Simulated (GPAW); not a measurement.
Some values are withheld and marked by numbers in brackets.

```cif
data_crses
_symmetry_space_group_name_H-M 'P 1'
_symmetry_Int_Tables_number 1
_cell_length_a 3.1287
_cell_length_b 3.1287
_cell_length_c 17.0482
_cell_angle_alpha 90.000
_cell_angle_beta 90.000
_cell_angle_gamma 120.000
_cell_volume 144.52
loop_
_atom_site_label
_atom_site_type_symbol
_atom_site_fract_x
_atom_site_fract_y
_atom_site_fract_z
_atom_site_occupancy
Se1 Se 0.33333 0.66667 0.41060 1
Cr2 Cr 0.00000 0.00000 0.50539 1
S3 S 0.33333 0.66667 0.58940 1
_calc_subject 'Screening of a field by 2H-CrSSe monolayer'
_calc_method 'GPAW, PAW setups; slab in vacuum (and 2 further levels or steps)'
_calc_program 'GPAW 26.7.0'
_calc_settings_of_one_run 'mode pw, cutoff 400 eV, PBE, k mesh (12, 12), fermi-dirac smearing, smearing width 0.05 eV, nbands 160, dipole on, probe 4.8 Å, vac 7 Å'
_calc_cost '9 runs, 5.8 min in all on 1 thread of AMD EPYC 9R14 (Zen 4), shared host (the runs of this entry)'
_calc_notes 'This run has no spin polarisation, although Cr can carry a moment. The levels nearest the Fermi level on the mesh lie 0.824 eV apart, so the slab is gapped there: the smearing puts the Fermi level inside the gap, and from either face the ionisation energy is the work function plus 0.44 eV. Both are Kohn-Sham levels on the mesh, and semilocal gaps are too small, so the affinity tends to come out too large and the ionisation energy too small. The relaxation of atoms and cell ran in a fully periodic cell without the dipole layer, so the atoms of this polar layer felt a small spurious field. The runs had no spin polarisation, so a magnetic state, which thin layers of d-metal atoms can have, wasn’t tested. The layer’s cell and atoms come from the relaxation; spin-orbit coupling and temperature are left out.'
_calc_work_function_upper_and_lower_face_fermi_level_placed_in_the_gap_by_the_smearing '5.564 and 4.734 eV'
_calc_ionisation_energy_from_the_upper_face_highest_filled_level_on_the_mesh '6.00 eV'
_calc_electron_affinity_from_the_upper_face_lowest_empty_kohn_sham_level_on_the_mesh '5.18 eV'
_calc_dipole_along_the_normal '-0.0387 e Å'
_calc_induced_dipole_per_field '[1]'
_calc_out_of_plane_polarisability_per_area_alpha_eps_0_a '5.26 Å'
```

Q: Give the missing entries.

[1] induced dipole per field (2H-CrSSe monolayer): 0.246 e Å per V/Å. The field induces 0.246 e Å per V/Å, a polarisable thickness α/(ε0 A) of 5.26 Å beside 3.05 Å between the outermost nuclei. A perfect conductor would give the distance between its two image planes; a dielectric of thickness t gives t(1 - 1/ε).

[Logs are printed without paths, hosts, clocks, repeated set-up lines and the standing remarks that a program may print on its own settings, such as how far it seeks lower states.]

[Hosts, paths, dates, database ids (printed as entryN), source tags and the programs' standing remarks are cut or masked in the printed files.]
